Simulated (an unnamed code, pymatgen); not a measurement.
# An unknown phase: cell and symmetry from its lines

Radiation: neutrons of λ = 1.494 Å. One phase. Its formula is YBe2P2. Its calculated density is 3.78 g/cm³.

The pattern is calculated, not measured: kinematic powder neutron diffraction, constant wavelength, bound coherent scattering lengths of natural elements, Lorentz factor 1/(sin² θ cos θ), nuclear scattering alone (pymatgen; isotropic B of 0.71 Å² (Y), 1.14 Å² (P) and 1.31 Å² (Be)). Listed are lines of intensity 0.5 or more between 5° and 100°, the first 20.

```
2θ (°)      I
14.436   31.9
25.501    0.6
29.108   16.4
32.920   76.5
34.820    0.9
37.873  100.0
44.510   22.0
46.001   42.0
50.067   67.7
52.387    8.6
57.536   70.5
58.963   16.0
60.343   20.9
61.228   45.5
69.205   19.2
73.514   32.0
74.271    2.9
75.392    3.8
77.840    2.4
80.939    8.9
```

Q: What are the crystal system, the lattice parameters and the possible space groups?

The lines index on tetragonal axes, where 1/d² = (h² + k²)/a² + l²/c². Least squares over the listed lines gives 1/a² = 0.080220 and 1/c² = 0.007073 Å⁻².

| 2θ (°) | 1/d² obs | hkl | 1/d² calc |
| --- | --- | --- | --- |
| 14.436 | 0.02829 | 002 | 0.02829 |
| 25.501 | 0.08729 | 101 | 0.08729 |
| 29.108 | 0.11317 | 004 | 0.11317 |
| 32.920 | 0.14388 | 103 | 0.14388 |
| 34.820 | 0.16044 | 110 | 0.16044 |
| 37.873 | 0.18873 | 112 | 0.18873 |
| 44.510 | 0.25705 | 105 | 0.25705 |
| 46.001 | 0.27361 | 114 | 0.27361 |
| 50.067 | 0.32088 | 200 | 0.32088 |
| 52.387 | 0.34917 | 202 | 0.34917 |
| 57.536 | 0.41507 | 116 | 0.41507 |
| 58.963 | 0.43405 | 204 | 0.43405 |
| 60.343 | 0.45267 | 008 | 0.45267 |
| 61.228 | 0.46475 | 213 | 0.46476 |
| 69.205 | 0.57792 | 215 | 0.57793 |
| 73.514 | 0.64176 | 220 | 0.64176 |
| 74.271 | 0.65314 | 109 | 0.65314 |
| 75.392 | 0.67006 | 222 | 0.67005 |
| 77.840 | 0.70730 | 0 0 10 | 0.70730 |
| 80.939 | 0.75493 | 224 | 0.75493 |

Cell: a = 3.5307 Å, c = 11.8904 Å; volume 148.2 Å³.

All indices obey h+k+l=2n, so the lattice is body-centred (I). The space group sets no further condition on zones or rows. Absences alone leave I4, I-4, I4/m, I422, I4mm, I-4m2, I-42m and I4/mmm; intensities must choose among them.

Z = ρV/(1.6605 M) = 3.78 × 148.2/(1.6605 × 168.88) = 2.00, so Z = 2.

Structure used (YBe2P2, I4/mmm (no. 139)):

| site | atom | x | y | z |
| --- | --- | --- | --- | --- |
| 2a | Y | 0 | 0 | 0 |
| 4e | P | 1/2 | 1/2 | 0.1370 |
| 4d | Be | 1/2 | 0 | 1/4 |

A made-up structure: cell and coordinates come from a PBE relaxation of a made-up starting structure.

Run times and hardware (YBe2P2), all on 4 threads of Intel Xeon Gold 6455B (Sapphire Rapids), shared host:

| program | run | level | atoms | k-mesh | cutoff | wall time |
| --- | --- | --- | --- | --- | --- | --- |
| pymatgen | neutron powder pattern | – | – | – | – | 1.2 s |
| unnamed code | cell relaxation | PBE | 5 | 10×10×10 | 420 eV | 16 s |

[Logs are printed without paths, hosts, clocks, repeated set-up lines and the standing remarks that a program may print on its own settings, such as how far it seeks lower states.]

[A formula made up here can match a known compound.]
